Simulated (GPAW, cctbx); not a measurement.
# TeRh: what bonding does to one electron reflection, worked out

TeRh, P6_3/mmc (no. 194), a = 3.4781 Å, b = 3.4781 Å, c = 7.6498 Å, α = 90.00°, β = 90.00°, γ = 120.00°.

```
atom  mult.    x    y    z
 Te1      2    0    0    0
 Rh1      2  1/3  2/3  1/4
```

The structure was built from the NiAs structure type, with a starting volume within about 10 % of a database entry's, and then relaxed; it need not be the stable form.

A DFT run (GPAW, PBE, 450 eV, 8×8×3 k-points (along the axes of the calculation cell), Fermi–Dirac width 0.1 eV) gives the static X-ray structure factor of 002 as 11.845 e for the conventional cell; superposed free atoms give 12.139 e. **Problem.** Find the Fourier component V of the crystal potential and the two-beam extinction distance at 300 kV in both cases.

## Step 1: Geometry

The cell volume is Ω = 80.15 Å³ and d(002) = 3.8249 Å, so g = 1/d = 0.2614 Å⁻¹.

## Step 2: The nuclei

Electrons feel nuclei as well as electrons, so the nuclear charges are summed with the same phases.

Phase sums Σ exp(2πi h·x), turned so that the total is real and positive: Te +2.000, Rh -2.000. Then F_Z = 52 × (+2.000) + 45 × (-2.000) = 14.00 e. The electron term has the same sign for this reflection.

## Step 3: Mott–Bethe

Poisson's equation, term by term, gives V = (e/4πε₀)(F_Z − F)/(πΩg²), with e/4πε₀ = 14.3996 V Å.

The prefactor is 14.3996 × 3.8249²/(π × 80.15) = 0.83669 V per electron. Free atoms: (14.00 − 12.139) × 0.83669 = 1.557 V. Crystal: (14.00 − 11.845) × 0.83669 = 1.803 V. F changes by -2.42 % and V by +15.8 %: the same 0.29 e is measured against F_Z − F = 1.9 e in place of F = 12.1 e.

## Step 4: Extinction distance

In the two-beam case ξ = 1/(λU) with U = 2γm₀eV/h², that is ξ = 150.41 V Å²/(γλV).

At 300 kV, λ = 0.01969 Å and γ = 1.5871. Free atoms: ξ = 3092 Å. Crystal: ξ = 2670 Å. The thickness fringes go as sin²(πt/ξ), so the two patterns slip by a quarter of a period when t|1/ξ₁ − 1/ξ₀| = 1/4, at t ≈ 489 nm. Thermal motion, absorption and many-beam coupling, left out here, change a real pattern.

## Step 5: Answer

V(002) is 1.80 V against 1.56 V, and ξ is 2670 against 3092 Å. Limits: static atoms, two beams.

Run times and hardware (TeRh), on shared hosts:

| program | run | level | atoms | k-mesh | cutoff | hardware | wall time |
| --- | --- | --- | --- | --- | --- | --- | --- |
| GPAW | relaxation | PBE | 4 | 5×5×3 | 570 eV | 4 MPI ranks of Arm Neoverse N1 | 97 s |
| GPAW | SCF and density | PBE | 4 | 8×8×3 | 450 eV | 4 MPI ranks of Arm Neoverse N1 | 19 s |
| cctbx | structure factors | – | – | – | – | 1 thread of Arm Neoverse N1 | 0.43 s |

Each time is that of one step. Some steps read the files of earlier runs, which need not all be listed here.

[Outputs are excerpts: Python notices, other lines and further rows are left out; steps that failed or that the build refused (PBEsol, TPSS) are not shown.]

[Logs are printed without paths, hosts, clocks, repeated set-up lines and the standing remarks that a program may print on its own settings, such as how far it seeks lower states.]
